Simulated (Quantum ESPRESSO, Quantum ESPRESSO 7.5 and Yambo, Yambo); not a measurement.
# SnS2 (1T monolayer): a self-consistent loop beyond G0W0, cycle by cycle

Wanted: G0W0 and self-consistent gaps of SnS2 (1T monolayer).

Method: PBE and many-body steps on it, plane waves, in Quantum ESPRESSO 7.5 and Yambo 5.3.0.

Most raw output is cut from this account.

## Step 1: Set-up

The cell holds 3 atoms: 1 Sn and 2 S. Cell: a = 3.705 Å, b = 3.705 Å, c = 15.000 Å, α = 90.0°, β = 90.0°, γ = 120.0°. It derives from  ([{'formula': 'SnS2', 'spacegroup': 164, 'source': 'prototype of the bulk crystal'}]). Vacuum lies along c.

The structure was relaxed with PBE. The runs that relaxed it are not among those shown.

## Step 2: Empty states on the mesh, 6×6×1 mesh, 83 bands

This step: Quantum ESPRESSO 7.5; DFT, PBE, plane waves, norm-conserving pseudopotentials.

The sums over transitions need many empty states on a uniform mesh; this step solves for them.

Input file pw.in:

```
&control
  calculation = 'nscf'
  prefix = 'x'
  outdir = 'o'
  pseudo_dir = 'pseudo'
/
&system
  ibrav = 0
  nat = 3
  ntyp = 2
  ecutwfc = 84.0
  nbnd = 83
  force_symmorphic = .true.
/
&electrons
  conv_thr = 1e-9
  electron_maxstep = 80
  diago_full_acc = .true.
  diago_thr_init = 5e-6
/
ATOMIC_SPECIES
  Sn 118.71 Sn.upf
  S 32.06 S.upf
CELL_PARAMETERS angstrom
  3.7049653027 -0.0000000002 0.0000000000
  -1.8524826512 3.2085940724 0.0000000000
  0.0000000000 0.0000000000 15.0000000000
ATOMIC_POSITIONS crystal
  Sn 0.0000000000 0.0000000000 0.5000000000
  S 0.3333333333 0.6666666667 0.5986856542
  S 0.6666666667 0.3333333333 0.4013143458
K_POINTS automatic
  6 6 1 0 0 0
```

Launch:

```sh
$ OMP_NUM_THREADS=1 mpirun -n 8 pw.x -nk 4 -in pw.in > pw.out
```

Run time: 14 s. Hardware: 8 MPI ranks of Arm Neoverse V2, shared host; peak memory 0.93 GiB.

Numbers from this step:

- gap: 1.563 eV
- k of the valence top: 0, 0.1667, 0
- k of the conduction bottom: 0, -0.5, 0
- least direct gap: 1.797 eV
- k points computed: 7
- lowest point of the top converged band, above the valence top: 29.58 eV

On this mesh the gap is 1.563 eV.

The density comes from a self-consistent run that is not shown.

## Step 3: Conversion and set-up

This step: Yambo 5.3.0; conversion and set-up on PBE, plane waves, norm-conserving pseudopotentials.

The states are converted to the many-body program's format and the q mesh is built.

Launch:

```sh
$ (cd o/x.save; p2y > p2y.log; mv SAVE ../..); yambo > setup.log
```

## Step 4: G0W0

G0W0 replaces the xc potential by the self-energy, built once from these orbitals. Only a window of levels is corrected, while the sums run over the empty bands that the input names.

This step: G0W0 on PBE, plane waves, norm-conserving pseudopotentials.

Input file gw1.in:

```
HF_and_locXC
gw0
dyson
ppa
em1d
rim_cut
rim_w
RandQpts= 3000000
RandGvec= 100 RL
CUTGeo= "slab z"
RandGvecW= 9 RL
EXXRLvcs= 84 Ry
VXCRLvcs= 336 Ry
Chimod= "HARTREE"
% BndsRnXp
 1 | 83 |
%
NGsBlkXp= 7 Ry
% LongDrXp
 1 | 1 | 0 |
%
% GbndRnge
 1 | 83 |
%
DysSolver= "n"
ExtendOut
PPAPntXp= 27.21138 eV
% QPkrange
 2 | 2 | 16 | 19 |
 4 | 4 | 16 | 19 |
 1 | 1 | 16 | 19 |
%
```

Launch:

```sh
$ OMP_NUM_THREADS=2 mpirun -n 4 yambo -F gw1.in -J gw1 -C gw1 > gw1.log
```

This step gave:

| Property | Result |
| --- | --- |
| G0W0 gap on the points computed | 3.135 eV |
| starting gap on the mesh | 1.563 eV |
| k of the valence top | 0, 0.1667, 0 |
| k of the conduction bottom | 0, -0.5, 0 |
| least direct G0W0 gap on the computed points | 3.421 eV |
| Z at the valence top | 0.7575 |
| Z at the conduction bottom | 0.7834 |

The gap on the mesh goes from 1.56 eV to 3.14 eV, a correction of +1.57 eV.

## Step 5: evGW0, cycle 1

This step: evGW0 on PBE, plane waves, norm-conserving pseudopotentials.

gw3.in, as its differences from gw1.in of step 4:

```diff
@@ -28,5 +28,4 @@
 % QPkrange
- 2 | 2 | 16 | 19 |
- 4 | 4 | 16 | 19 |
- 1 | 1 | 16 | 19 |
+ 1 | 7 | 10 | 22 |
 %
+GfnQPdb= "E < ./gw2/ndb.QP"
```

Launch:

```sh
$ OMP_NUM_THREADS=2 mpirun -n 4 yambo -F gw3.in -J gw3,gw1_W -C gw3 > gw3.log
```

This step gave:

| Item | Value |
| --- | --- |
| quasiparticle gap on the mesh | 3.326 eV |
| gap of the density functional on the mesh | 1.563 eV |
| k of the valence top | 0, 0.1667, 0 |
| k of the conduction bottom | 0, -0.5, 0 |
| least direct quasiparticle gap on the computed points | 3.619 eV |
| Z at the valence top | 0.7626 |
| Z at the conduction bottom | 0.8096 |

Against G0W0 in Yambo (6×6×1 mesh, 83 bands, screening to 95.2 eV, Godby-Needs plasmon pole), the gap moves by +0.190 eV.

The program's own table gives 3.625 eV, which is too large where the input levels are shifted: this version takes Σc at the unshifted level E₀, yet steps from the shifted one. The value above is the Newton step from E₀, E₀ + Z(Σc + Σx − Vxc), rebuilt from the printed columns.

## Step 6: evGW0, cycle 2

The corrected levels of the last cycle go back in.

gw4.in, as its differences from gw3.in of step 5:

```diff
@@ -30,2 +30,2 @@
 %
-GfnQPdb= "E < ./gw2/ndb.QP"
+GfnQPdb= "E < ./gw3_fix/ndb.QP"
```

Launch:

```sh
$ OMP_NUM_THREADS=2 mpirun -n 4 yambo -F gw4.in -J gw4,gw1_W -C gw4 > gw4.log
```

This step gave:

```
quasiparticle gap on the mesh                         : 3.348 eV
gap of the density functional on the mesh             : 1.563 eV
k of the valence top                                  : 0, 0.1667, 0
k of the conduction bottom                            : 0, -0.5, 0
least direct quasiparticle gap on the computed points : 3.642 eV
```

Against the cycle before, the gap moves by +0.022 eV.

The program's own table gives 3.678 eV, which is too large where the input levels are shifted: this version takes Σc at the unshifted level E₀, yet steps from the shifted one. The value above is the Newton step from E₀, E₀ + Z(Σc + Σx − Vxc), rebuilt from the printed columns.

## Step 7: evGW0, cycle 3

gw5.in, as its differences from gw4.in of step 6:

```diff
@@ -30,2 +30,2 @@
 %
-GfnQPdb= "E < ./gw3_fix/ndb.QP"
+GfnQPdb= "E < ./gw4_fix/ndb.QP"
```

Launch:

```sh
$ OMP_NUM_THREADS=2 mpirun -n 4 yambo -F gw5.in -J gw5,gw1_W -C gw5 > gw5.log
```

This step gave:

```yaml
quasiparticle_gap_on_the_mesh: 3.351 eV
gap_of_the_density_functional_on_the_mesh: 1.563 eV
k_of_the_valence_top: 0, 0.1667, 0
k_of_the_conduction_bottom: 0, -0.5, 0
least_direct_quasiparticle_gap_on_the_computed_points: 3.645 eV
```

Against the cycle before, the gap moves by +0.003 eV.

The program's own table gives 3.685 eV, which is too large where the input levels are shifted: this version takes Σc at the unshifted level E₀, yet steps from the shifted one. The value above is the Newton step from E₀, E₀ + Z(Σc + Σx − Vxc), rebuilt from the printed columns.

## Step 8: evGW, cycle 1

This step: evGW on PBE, plane waves, norm-conserving pseudopotentials.

gw6.in, as its differences from gw5.in of step 7:

```diff
@@ -30,2 +30,3 @@
 %
-GfnQPdb= "E < ./gw4_fix/ndb.QP"
+GfnQPdb= "E < ./gw2/ndb.QP"
+XfnQPdb= "E < ./gw2/ndb.QP"
```

Launch:

```sh
$ OMP_NUM_THREADS=2 mpirun -n 4 yambo -F gw6.in -J gw6 -C gw6 > gw6.log
```

Numbers from this step:

* quasiparticle gap on the mesh: 3.574 eV
* gap of the density functional on the mesh: 1.563 eV
* k of the valence top: 0, 0.1667, 0
* k of the conduction bottom: 0, -0.5, 0
* least direct quasiparticle gap on the computed points: 3.874 eV

Against G0W0 in Yambo (6×6×1 mesh, 83 bands, screening to 95.2 eV, Godby-Needs plasmon pole), the gap moves by +0.438 eV.

The program's own table gives 3.838 eV, which is too large where the input levels are shifted: this version takes Σc at the unshifted level E₀, yet steps from the shifted one. The value above is the Newton step from E₀, E₀ + Z(Σc + Σx − Vxc), rebuilt from the printed columns.

## Step 9: evGW, cycle 2

gw7.in, as its differences from gw6.in of step 8:

```diff
@@ -30,3 +30,3 @@
 %
-GfnQPdb= "E < ./gw2/ndb.QP"
-XfnQPdb= "E < ./gw2/ndb.QP"
+GfnQPdb= "E < ./gw6_fix/ndb.QP"
+XfnQPdb= "E < ./gw6_fix/ndb.QP"
```

Launch:

```sh
$ OMP_NUM_THREADS=2 mpirun -n 4 yambo -F gw7.in -J gw7 -C gw7 > gw7.log
```

Numbers from this step:

| Property | Result |
| --- | --- |
| quasiparticle gap on the mesh | 3.695 eV |
| gap of the density functional on the mesh | 1.563 eV |
| k of the valence top | 0, 0.1667, 0 |
| k of the conduction bottom | 0, -0.5, 0 |
| least direct quasiparticle gap on the computed points | 4.000 eV |

Against the cycle before, the gap moves by +0.121 eV.

The program's own table gives 4.010 eV, which is too large where the input levels are shifted: this version takes Σc at the unshifted level E₀, yet steps from the shifted one. The value above is the Newton step from E₀, E₀ + Z(Σc + Σx − Vxc), rebuilt from the printed columns.

## Step 10: evGW, cycle 3

gw8.in, as its differences from gw7.in of step 9:

```diff
@@ -30,3 +30,3 @@
 %
-GfnQPdb= "E < ./gw6_fix/ndb.QP"
-XfnQPdb= "E < ./gw6_fix/ndb.QP"
+GfnQPdb= "E < ./gw7_fix/ndb.QP"
+XfnQPdb= "E < ./gw7_fix/ndb.QP"
```

Launch:

```sh
$ OMP_NUM_THREADS=2 mpirun -n 4 yambo -F gw8.in -J gw8 -C gw8 > gw8.log
```

Numbers from this step:

- quasiparticle gap on the mesh: 3.731 eV
- gap of the density functional on the mesh: 1.563 eV
- k of the valence top: 0, 0.1667, 0
- k of the conduction bottom: 0, -0.5, 0
- least direct quasiparticle gap on the computed points: 4.037 eV

Against the cycle before, the gap moves by +0.036 eV.

The program's own table gives 4.057 eV, which is too large where the input levels are shifted: this version takes Σc at the unshifted level E₀, yet steps from the shifted one. The value above is the Newton step from E₀, E₀ + Z(Σc + Σx − Vxc), rebuilt from the printed columns.

## Step 11: evGW, cycle 4

gw9.in, as its differences from gw8.in of step 10:

```diff
@@ -30,3 +30,3 @@
 %
-GfnQPdb= "E < ./gw7_fix/ndb.QP"
-XfnQPdb= "E < ./gw7_fix/ndb.QP"
+GfnQPdb= "E < ./gw8_fix/ndb.QP"
+XfnQPdb= "E < ./gw8_fix/ndb.QP"
```

Launch:

```sh
$ OMP_NUM_THREADS=2 mpirun -n 4 yambo -F gw9.in -J gw9 -C gw9 > gw9.log
```

This step gave:

```yaml
quasiparticle_gap_on_the_mesh: 3.742 eV
gap_of_the_density_functional_on_the_mesh: 1.563 eV
k_of_the_valence_top: 0, 0.1667, 0
k_of_the_conduction_bottom: 0, -0.5, 0
least_direct_quasiparticle_gap_on_the_computed_points: 4.048 eV
```

Against the cycle before, the gap moves by +0.011 eV.

The program's own table gives 4.072 eV, which is too large where the input levels are shifted: this version takes Σc at the unshifted level E₀, yet steps from the shifted one. The value above is the Newton step from E₀, E₀ + Z(Σc + Σx − Vxc), rebuilt from the printed columns.

## Step 12: evGW, cycle 5

gw10.in, as its differences from gw9.in of step 11:

```diff
@@ -30,3 +30,3 @@
 %
-GfnQPdb= "E < ./gw8_fix/ndb.QP"
-XfnQPdb= "E < ./gw8_fix/ndb.QP"
+GfnQPdb= "E < ./gw9_fix/ndb.QP"
+XfnQPdb= "E < ./gw9_fix/ndb.QP"
```

Launch:

```sh
$ OMP_NUM_THREADS=2 mpirun -n 4 yambo -F gw10.in -J gw10 -C gw10 > gw10.log
```

This step gave:

```
quasiparticle gap on the mesh                         : 3.744 eV
gap of the density functional on the mesh             : 1.563 eV
k of the valence top                                  : 0, 0.1667, 0
k of the conduction bottom                            : 0, -0.5, 0
least direct quasiparticle gap on the computed points : 4.051 eV
```

Against the cycle before, the gap moves by +0.002 eV.

The program's own table gives 4.076 eV, which is too large where the input levels are shifted: this version takes Σc at the unshifted level E₀, yet steps from the shifted one. The value above is the Newton step from E₀, E₀ + Z(Σc + Σx − Vxc), rebuilt from the printed columns.

## Step 13: The runs together

```tsv
run	mesh	bands	screening cutoff (eV)	DFT gap (eV)	gap on the mesh (eV)	direct (eV)
G0W0	6×6×1	83	95.2	1.563	3.135	3.421
evGW0, cycle 1	6×6×1	83	95.2	1.563	3.326	3.619
evGW0, cycle 2	6×6×1	83	95.2	1.563	3.348	3.642
evGW0, cycle 3	6×6×1	83	95.2	1.563	3.351	3.645
evGW, cycle 1	6×6×1	83	95.2	1.563	3.574	3.874
evGW, cycle 2	6×6×1	83	95.2	1.563	3.695	4.000
evGW, cycle 3	6×6×1	83	95.2	1.563	3.731	4.037
evGW, cycle 4	6×6×1	83	95.2	1.563	3.742	4.048
evGW, cycle 5	6×6×1	83	95.2	1.563	3.744	4.051
```

## Step 14: Summary of results

```
G0W0           : 3.135 eV
evGW0, cycle 1 : 3.326 eV
evGW0, cycle 2 : 3.348 eV
evGW0, cycle 3 : 3.351 eV
evGW, cycle 1  : 3.574 eV
evGW, cycle 2  : 3.695 eV
evGW, cycle 3  : 3.731 eV
evGW, cycle 4  : 3.742 eV
evGW, cycle 5  : 3.744 eV
known limits   : not at the basis limit; no spin-orbit coupling
```

What this shows: evGW0 ends at 3.35 eV, +0.22 eV from G0W0, after 3 cycles; the last moved the gap by 0.003 eV. evGW ends at 3.74 eV, +0.61 eV from G0W0, after 5 cycles; the last moved the gap by 0.002 eV. Bands and cutoff are finite, so the gap is not at the basis limit. The miss can reach some tenths of an eV and take either sign; the mesh is an error of its own. The many-body steps are scalar-relativistic: spin-orbit coupling is not in them.

[Paths, hosts, dates, memory and timing lines, banners, echoed tables and standing remarks are left out of the program output.]

[Logs are printed without paths, hosts, clocks, repeated set-up lines and the standing remarks that a program may print on its own settings, such as how far it seeks lower states.]

[Runs of the session that timed out or met a known fault of the program may be left out.]

[Hosts, paths, dates, database ids (printed as entryN), source tags and the programs' standing remarks are cut or masked in the printed files.]
